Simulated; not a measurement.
# 6-layer 1T-CaCl2 (AA) in a perpendicular field, part 2 of 3

Aim: how the 6-layer 1T-CaCl2 (AA) screens a field along its normal, and what the field does to its bands. A positive field points along +c.

Plane-wave DFT, PBE-D3(BJ), built-in PAW.

So far. Step 2 (Relaxation): The lattice constant a goes from 3.762 to 4.077 Å.

## (3) Atoms held, field 0, start network

A sawtooth potential applies the field, turning back in the middle of the vacuum. With the dipole correction the typed value is the field outside the slab. The induced dipole is small, so the SCF threshold is tight.

The cell differs from the one that the last finished run ended in (c 100.984 → 49.534 Å).

Contents of input.yaml:

```yaml
crystal:
  lattice:
    - [4.0772767177, 0.0, 0.0]
    - [-2.0386383589, 3.5310252158, 0.0]
    - [0.0, 0.0, 49.534344715]
  atoms:
    - { symbol: Cl, position: [0.6666666667, 0.3333333333, 0.1816921179] }
    - { symbol: Ca, position: [0.0, 0.0, 0.210249188] }
    - { symbol: Cl, position: [0.3333333333, 0.6666666667, 0.238640875] }
    - { symbol: Cl, position: [0.6666666667, 0.3333333333, 0.2979275402] }
    - { symbol: Ca, position: [0.0, 0.0, 0.3262881167] }
    - { symbol: Cl, position: [0.3333333333, 0.6666666667, 0.3546422807] }
    - { symbol: Cl, position: [0.6666666667, 0.3333333333, 0.4137429612] }
    - { symbol: Ca, position: [0.0, 0.0, 0.4420935949] }
    - { symbol: Cl, position: [0.3333333333, 0.6666666667, 0.4704419264] }
    - { symbol: Cl, position: [0.6666666667, 0.3333333333, 0.5295580736] }
    - { symbol: Ca, position: [0.0, 0.0, 0.5579064051] }
    - { symbol: Cl, position: [0.3333333333, 0.6666666667, 0.5862570388] }
    - { symbol: Cl, position: [0.6666666667, 0.3333333333, 0.6453577193] }
    - { symbol: Ca, position: [0.0, 0.0, 0.6737118833] }
    - { symbol: Cl, position: [0.3333333333, 0.6666666667, 0.7020724598] }
    - { symbol: Cl, position: [0.6666666667, 0.3333333333, 0.761359125] }
    - { symbol: Ca, position: [0.0, 0.0, 0.789750812] }
    - { symbol: Cl, position: [0.3333333333, 0.6666666667, 0.8183078821] }
kpoints:
  mp_grid: { grid: [12, 12, 1] }
  band_path:
    path: [[0, 0, 0], [0.5, 0, 0], [0.33333333, 0.33333333, 0], [0, 0, 0]]
    npoints: 16
hamiltonian:
  xc: pbe
  dispersion: d3bj
scf:
  occupations: { method: fermi_dirac, width: 0.02585 }
  convergence: { dr2_threshold: 1.0e-10 }
efield:
  axis: 3
  dipole_correction: true
  ramp_position: 0.97
  ramp_width: 0.06
  amplitude: 0
output:
  dos: { projected: true, e_range: [-6, 5] }
  write_potential: true
  write_density: true
  volumetric_format: npy
  elf: true
```

Command:

```
$ dft run input.yaml --threads 4 --pin off --max-ram 16384MiB --backend cpu --events-out ev --progress --plain --runs-dir out
```

Numbers of over 12 decimals in the logs are rounded to 6 here.

What it wrote:

```text
[...]
Crystal: 18 atoms, lattice volume = 713.144 Å³
Basis set: ecut = 420 eV, 13881 PW (Γ)
Bands: 90, of which v1, the nominal top of the filled ones, is band 72 counted from 1 (71 counted from 0)
Symmetry: 6 space group operations
k-points: 19 of 144 (time reversal used)
[...]
SCF iter   1: F=—  HF=-23901.814916 eV  |F-HF|=—  |Δ(HF+E_count)|=         —  Δρ=6.35e-4  dr2=5.63e-3  ethr=1.77e-3  p=0.000 e·Å  D=3.98e-14 V/Å  ΔV_dip=-0.00 eV  dr2_dipole=1.47e-8  V_vac-E_F(+/−)=5.15/5.15 eV  ⟨swp⟩=16.5  Hψ=11822  notcnv=0  defer=20
efield: sawtooth ramp at fractional position 0.9700 (set: `efield.ramp_position`, or a place that a band, a saddle search or an elastic batch's reference lends), width 0.0600; the density the first Hamiltonian is built on has a dipole p = 0.000 e·Å; the dipole correction subtracts the counter field D = 3.98e-14 V/Å, which shifts the + side's vacuum level by -0.00 eV against the − side's; the planar-averaged density in the ramp window peaks in size at 3.5e-6 e/Å³
[...]
SCF iter   2: F=—  HF=-23901.820308 eV  |F-HF|=—  |Δ(HF+E_count)|=   5.39e-3  Δρ=3.81e-4  dr2=2.22e-3  ethr=3.91e-6  p=0.000 e·Å  D=2.24e-5 V/Å  ΔV_dip=-0.00 eV  dr2_dipole=8.84e-9  V_vac-E_F(+/−)=5.20/5.20 eV  ⟨swp⟩=2.6  Hψ=3550  notcnv=0  defer=163
[...]
SCF iter  10: F=-23901.820441 eV  HF=-23901.820441 eV  |F-HF|=7.28e-12  |Δ(HF+E_count)|=  6.55e-11  Δρ=4.19e-8  dr2=1.34e-11  ethr=1.00e-12  p=-0.000 e·Å  D=-9.54e-8 V/Å  ΔV_dip=0.00 eV  dr2_dipole=2.36e-14  V_vac-E_F(+/−)=5.22/5.22 eV  ⟨swp⟩=17.0  Hψ=7772  notcnv=0
SCF 1 converged in 10 iterations: F = -23901.820441 eV  dr2 = 1.34e-11
[...]
NSCF: frozen V_eff on 49 k-points
efield: sawtooth ramp at fractional position 0.9700 (kept from the solve that this one continues, or follows in the run), width 0.0600; the density the first Hamiltonian is built on has a dipole p = -0.000 e·Å; the dipole correction subtracts the counter field D = -9.54e-8 V/Å, which shifts the + side's vacuum level by +0.00 eV against the − side's; the planar-averaged density in the ramp window peaks in size at 1.3e-7 e/Å³
WARN: The output density's exchange-correlation potential varies sharply where the density is thin. Do not read a vacuum level from v_tot or v_xc, or from such a field of the output density. On a cell that repeats whose density bears no net charge and no dipole along the vacuum's axis use v_es (v_loc + v_h of the components); under efield.dipole_correction with no amplitude use v_es + v_field, which holds any externa [...]
SCF converged after 10 iterations
Free energy (F): -23901.820441 eV
[...]
Internal energy: -23901.820441 eV  (E = F + TS)
E sigma→0 (E₀):  -23901.820441 eV
Fermi energy:    1.572869 eV
Dipole field:    D = 0.000000 V/Å  (p = 0.000000 e·Å, saw-weighted, corrected)
Work function:   Φ+ = 5.2227 eV   Φ− = 5.2227 eV
Levels:          The Fermi level and band energies are counted from a zero that moves with the ramp; work functions are not
[...]
--- Band table (eV; the first three rows and the last of 19) ---
  k-point 0: bands = [... 68 lower, -1.4858, -1.3635, -1.1846, -1.0639, 4.5741, 4.6684, 4.8188, 4.9924, ... 14 higher]
  k-point 1: bands = [... 68 lower, -1.4474, -1.3035, -1.1725, -1.0812, 4.7470, 4.8205, 4.9124, 4.9528, ... 14 higher]
  k-point 2: bands = [... 68 lower, -1.3790, -1.2819, -1.2040, -1.1520, 4.7282, 4.7546, 4.7928, 4.8355, ... 14 higher]
  k-point 18: bands = [... 68 lower, -1.7185, -1.7185, -1.6691, -1.6691, 5.0787, 5.1455, 5.2429, 5.3541, ... 14 higher]
```

Elapsed: 2 min, on 4 threads of Arm Neoverse V1, shared host; peak memory 3 GiB.

Numbers from this step:

```yaml
dipole_along_the_normal: 5.50e-8 e·Å
gap_along_the_path: 5.275 eV
smallest_direct_gap_along_the_path: 5.638 eV
ionisation_energy_upper_face: 7.859 eV
electron_affinity_upper_face: 2.585 eV
gap_the_smaller_of_path_and_mesh: 5.275 eV
```

Running mean over a fixed 2.6 Å (it still follows the layers) of the planar mean; the ramp of the sawtooth is left out. The electron's electrostatic potential energy less the Fermi level by z:

z (Å), electron's electrostatic potential energy less the Fermi level (eV) and a bar from the least value:
```
        4       5.22 ##############################
        5       5.22 ##############################
        6       5.21 ##############################
        7       4.85 #############################
        8       1.76 ####################
        9      -2.09 #########
       10      -5.11 
       11      -5.00 #
       12      -1.36 ###########
       13       1.56 ###################
       14       0.62 #################
       15      -3.31 ######
       16      -5.22 
       17      -4.51 ##
       18      -0.38 ##############
       19       1.74 ####################
       20      -0.18 ###############
       21      -4.33 ###
       22      -5.23 
       23      -3.57 #####
       24       0.44 ################
       25       1.61 ####################
       26      -1.15 ############
       27      -4.94 #
       28      -5.17 
       29      -2.37 ########
       30       1.13 ##################
       31       1.15 ##################
       32      -2.34 ########
       33      -5.17 
       34      -4.95 #
       35      -1.18 ############
       36       1.62 ####################
       37       0.50 ################
       38      -3.49 #####
       39      -5.19 
       40      -4.36 ###
       41      -0.12 ###############
       42       3.51 #########################
       43       5.14 ##############################
       44       5.22 ##############################
       45       5.22 ##############################
```

The density of states has structure finer than the step of the table below, so its rows give means over 0.25 eV, whole bins alone (the curve runs from -6 to 3.32 eV). Peaks (eV: height): -4.570: 51.8, -4.510: 81.0, -3.900: 69.3, -3.740: 52.3, -3.630: 53.6, -3.550: 71.5, -3.350: 58.3.

Table of density of states by energy, zero at the Fermi level of the run, which the smearing sets inside the gap; means over each step:

| energy (eV) | density of states (states/eV a cell) |
| --- | --- |
| -5.25 | 0 |
| -5.00 | 3.15 |
| -4.75 | 27.1 |
| -4.50 | 35.3 |
| -4.25 | 25.4 |
| -4.00 | 39.1 |
| -3.75 | 42.7 |
| -3.50 | 46.5 |
| -3.25 | 38.9 |
| -3.00 | 21.6 |
| -2.75 | 5.44 |
| -2.50 | 0.0286 |
| -2.25 | 0 |
| -2.00 | 0 |
| -1.75 | 0 |
| -1.50 | 0 |
| -1.25 | 0 |
| -1.00 | 0 |
| -0.75 | 0 |
| -0.50 | 0 |
| -0.25 | 0 |
| 0.00 | 0 |
| 0.25 | 0 |
| 0.50 | 0 |
| 0.75 | 0 |
| 1.00 | 0 |
| 1.25 | 0 |
| 1.50 | 0 |
| 1.75 | 0 |
| 2.00 | 0 |
| 2.25 | 0 |
| 2.50 | 0 |
| 2.75 | 4.53 |
| 3.00 | 13.7 |

Projected DOS per atom over height of the atomic layer and energy from the Fermi level. Layers: Cl Ca Cl Cl Ca Cl Cl Ca Cl Cl Ca Cl Cl Ca Cl Cl Ca Cl from below.

Ten even steps from '0' (0.00 states/eV) to '9' (4.57 states/eV), each cell a mean:
```
000000000000000000
000000000000000000
000000000000000000
000000000000000000
000000000000000000
000000000000000000
000000000000000000
000000000000000000
000000000000000000
000000000000000000
000000000000000000
000000000000000000
000000000000000000
000000000000000000
101101101101101101
607707707707707706
907707707707707709
505606506605606505
406505505505505604
001101101101101100
000000000000000000
000000000000000000
```
Columns: height of the atomic layer (Å) from 9 to 40.5 (not evenly spaced); rows upwards: energy from the Fermi level (eV) from -5.96 to 3.31.

Electronic bands along the path, in eV, zero at the Fermi level of the run, which the smearing sets inside the gap:

| point | band 69 | band 70 | band 71 | band 72 | band 73 | band 74 | band 75 | band 76 |
| --- | --- | --- | --- | --- | --- | --- | --- | --- |
| Γ | -3.06 | -2.94 | -2.76 | -2.64 | 3.00 | 3.10 | 3.25 | 3.42 |
| halfway | -2.98 | -2.93 | -2.88 | -2.83 | 2.96 | 3.00 | 3.05 | 3.11 |
| M | -3.29 | -3.20 | -3.13 | -3.09 | 2.64 | 2.68 | 2.75 | 2.82 |
| halfway | -3.27 | -3.26 | -3.20 | -3.17 | 3.01 | 3.05 | 3.11 | 3.17 |
| K | -3.29 | -3.29 | -3.24 | -3.24 | 3.51 | 3.57 | 3.67 | 3.78 |
| halfway | -2.99 | -2.96 | -2.95 | -2.95 | 3.31 | 3.31 | 3.32 | 3.33 |
| Γ | -3.06 | -2.94 | -2.76 | -2.64 | 3.00 | 3.10 | 3.25 | 3.42 |

Electrostatic potential energy in the ca plane at fractional y = 0.000, with atoms of Ca within 0.2 Å of it. With pseudopotentials it is smooth inside the atoms' cores, unlike the true potential.

Values in eV, 6 rows by 16 columns, each cell a mean:
```
  7   7   7   7   7   7   6   1 -29 -24   2   6   5  -3 -36 -15
  7   7   7   7   7   7   6   3  -4  -3   4   6   6   2  -5   0
  7   7   7   7   7   7   6   4   3   3   4   6   5   3   3   3
  7   7   7   7   7   7   6   4   3   3   4   6   6   3   2   3
  7   7   7   7   7   7   6   3 -10  -8   4   6   6   1 -13  -4
  7   7   7   7   7   7   6   0 -34 -29   2   6   5  -5 -40 -19
```
Columns run along c (16.0 Å, from fractional 0.03 to 0.36 of the cell; values clipped at the 3rd and 97th percentile), rows up along a (4.1 Å). Atoms in or near the plane, at fractional coordinates: Ca at (0.21, 0.00), Ca at (0.33, 0.00).

Valence density in the ca plane at fractional y = 0.000, with atoms of Ca within 0.2 Å of it. It is the smooth field of the valence electrons, not physical close to the nuclei.

Values in e/Å³, 6 rows by 16 columns, each cell a mean:
```
0.0 0.0 0.0 0.0 0.0 0.0 0.0 0.1 2.5 1.9 0.0 0.0 0.0 0.2 3.3 1.0
0.0 0.0 0.0 0.0 0.0 0.0 0.0 0.1 0.2 0.2 0.1 0.0 0.0 0.1 0.3 0.1
0.0 0.0 0.0 0.0 0.0 0.0 0.1 0.2 0.1 0.1 0.2 0.1 0.1 0.2 0.1 0.2
0.0 0.0 0.0 0.0 0.0 0.0 0.1 0.2 0.1 0.1 0.2 0.0 0.1 0.2 0.1 0.2
0.0 0.0 0.0 0.0 0.0 0.0 0.0 0.1 0.5 0.4 0.1 0.0 0.0 0.1 0.7 0.2
0.0 0.0 0.0 0.0 0.0 0.0 0.0 0.1 3.4 2.6 0.0 0.0 0.0 0.3 4.5 1.3
```
Columns run along c (16.0 Å, from fractional 0.03 to 0.36 of the cell), rows up along a (4.1 Å). Atoms in or near the plane, at fractional coordinates: Ca at (0.21, 0.00), Ca at (0.33, 0.00).

ELF in the ca plane at fractional y = 0.000, with atoms of Ca within 0.2 Å of it. It is the smooth field of the valence electrons, not physical close to the nuclei.

Ten even steps from '0' (0.00) to '9' (0.85), each cell a mean:
```
00000000000000000000028999920000000003999982
00000000000000000000004898500000000000599840
00000000000000000123310232113320002331123212
00000000000000001357763000267641014675200136
00000000000000002468886201588851015888510268
00000000000000012578886202688851016888610268
00000000000000002467874101478751015787410157
00000000000000000245541010135530003553111014
00000000000000000012102676201110001110267520
00000000000000000000017999710000000002899961
00000000000000000000029999930000000004999982
```
Columns run along c (16.0 Å, from fractional 0.03 to 0.36 of the cell), rows up along a (4.1 Å). Atoms in or near the plane, at fractional coordinates: Ca at (0.21, 0.00), Ca at (0.33, 0.00).

The gap is 5.27 eV, with the valence edge 7.86 eV and the conduction edge 2.58 eV under the upper vacuum level.

## (4) Single point, field 0.1 V/Å

input.yaml, as its differences from that of step 3:

```diff
@@ -40,5 +40,4 @@
   ramp_width: 0.06
-  amplitude: 0
+  amplitude: 0.1
 output:
-  dos: { projected: true, e_range: [-6, 5] }
   write_potential: true
@@ -46,2 +45 @@
   volumetric_format: npy
-  elf: true
```

What it wrote:

```text
[...]
Crystal: 18 atoms, lattice volume = 713.144 Å³
Basis set: ecut = 420 eV, 13881 PW (Γ)
Bands: 90, of which v1, the nominal top of the filled ones, is band 72 counted from 1 (71 counted from 0)
Symmetry: 6 space group operations
k-points: 19 of 144 (time reversal used)
[...]
k-point 0: bands = [... 68 lower, -1.0912, -0.9621, -0.9621, -0.7554, 4.1798, 4.5204, 4.5204, 4.5473, ... 14 higher]
  k-point 1: bands = [... 68 lower, -1.0889, -1.0278, -0.9928, -0.7465, 4.3284, 4.4731, 4.5965, 4.6363, ... 14 higher]
  k-point 2: bands = [... 68 lower, -1.2067, -1.0754, -1.0057, -0.7641, 4.2565, 4.4758, 4.6970, 4.8046, ... 14 higher]
  k-point 18: bands = [... 68 lower, -1.4735, -1.4658, -1.2774, -1.2360, 4.6967, 4.9557, 4.9798, 4.9803, ... 14 higher]
[key lines of the parts left out:]
SCF converged after 11 iterations
Free energy (F): -23901.828874 eV
Fermi energy:    1.534476 eV
Dipole field:    D = 0.042794 V/Å  (p = 0.168657 e·Å, saw-weighted, corrected)
```

The job ended after 2.1 min (4 threads; peak memory 2.6 GiB; 8.2 min of CPU time).

The dipole is 0.169 e·Å, and the gap 4.529 eV.

## (5) Atoms held, field -0.1 V/Å

input.yaml, as its differences from that of step 4:

```diff
@@ -40,3 +40,3 @@
   ramp_width: 0.06
-  amplitude: 0.1
+  amplitude: -0.1
 output:
```

What it wrote:

```text
[...]
Crystal: 18 atoms, lattice volume = 713.144 Å³
Basis set: ecut = 420 eV, 13881 PW (Γ)
Bands: 90, of which v1, the nominal top of the filled ones, is band 72 counted from 1 (71 counted from 0)
Symmetry: 6 space group operations
k-points: 19 of 144 (time reversal used)
[...]
k-point 0: bands = [... 68 lower, -1.0912, -0.9621, -0.9621, -0.7554, 4.1798, 4.5204, 4.5204, 4.5473, ... 14 higher]
  k-point 1: bands = [... 68 lower, -1.0889, -1.0278, -0.9928, -0.7465, 4.3284, 4.4731, 4.5965, 4.6363, ... 14 higher]
  k-point 2: bands = [... 68 lower, -1.2067, -1.0754, -1.0057, -0.7641, 4.2565, 4.4758, 4.6970, 4.8046, ... 14 higher]
  k-point 18: bands = [... 68 lower, -1.4735, -1.4658, -1.2774, -1.2360, 4.6967, 4.9557, 4.9798, 4.9803, ... 14 higher]
[key lines of the parts left out:]
SCF converged after 11 iterations
Free energy (F): -23901.828874 eV
Fermi energy:    1.534476 eV
Dipole field:    D = -0.042794 V/Å  (p = -0.168657 e·Å, saw-weighted, corrected)
```

The job ended after 2.1 min (4 threads; peak memory 2.6 GiB; 8.3 min of CPU time).

The dipole is -0.169 e·Å, and the gap 4.529 eV.

## (6) Single point, field 0.2 V/Å

input.yaml, as its differences from that of step 5:

```diff
@@ -40,3 +40,3 @@
   ramp_width: 0.06
-  amplitude: -0.1
+  amplitude: 0.2
 output:
```

What it wrote:

```text
[...]
Crystal: 18 atoms, lattice volume = 713.144 Å³
Basis set: ecut = 420 eV, 13881 PW (Γ)
Bands: 90, of which v1, the nominal top of the filled ones, is band 72 counted from 1 (71 counted from 0)
Symmetry: 6 space group operations
k-points: 19 of 144 (time reversal used)
[...]
k-point 0: bands = [... 68 lower, -0.7986, -0.4013, -0.4013, -0.2770, 3.6320, 3.9654, 3.9654, 4.2247, ... 14 higher]
  k-point 1: bands = [... 68 lower, -0.7475, -0.5072, -0.4320, -0.2539, 3.7715, 3.9224, 4.0414, 4.2895, ... 14 higher]
  k-point 2: bands = [... 68 lower, -0.8228, -0.6288, -0.5146, -0.2446, 3.7039, 4.1352, 4.2492, 4.2511, ... 14 higher]
  k-point 18: bands = [... 68 lower, -1.0919, -0.9214, -0.7722, -0.6731, 4.1709, 4.4242, 4.4282, 4.6254, ... 14 higher]
[key lines of the parts left out:]
SCF converged after 11 iterations
Free energy (F): -23901.854174 eV
Fermi energy:    1.520041 eV
Dipole field:    D = 0.085597 V/Å  (p = 0.337344 e·Å, saw-weighted, corrected)
```

Run time: 2.2 min. Hardware: 4 threads; peak memory 2.6 GiB; 8.7 min of CPU time.

The dipole is 0.337 e·Å, and the gap 3.483 eV.

(Continued in part 3 of 3.)

[Logs are printed without paths, hosts, clocks, repeated set-up lines and the standing remarks that a program may print on its own settings, such as how far it seeks lower states.]

[Hosts, paths, dates, database ids (printed as entryN), source tags and the programs' standing remarks are cut or masked in the printed files.]

[Maps of the electrostatic potential energy from the program leave out the sawtooth potential of an applied field or a dipole correction, so their vacuum need not be flat; planar profiles and work functions include it.]
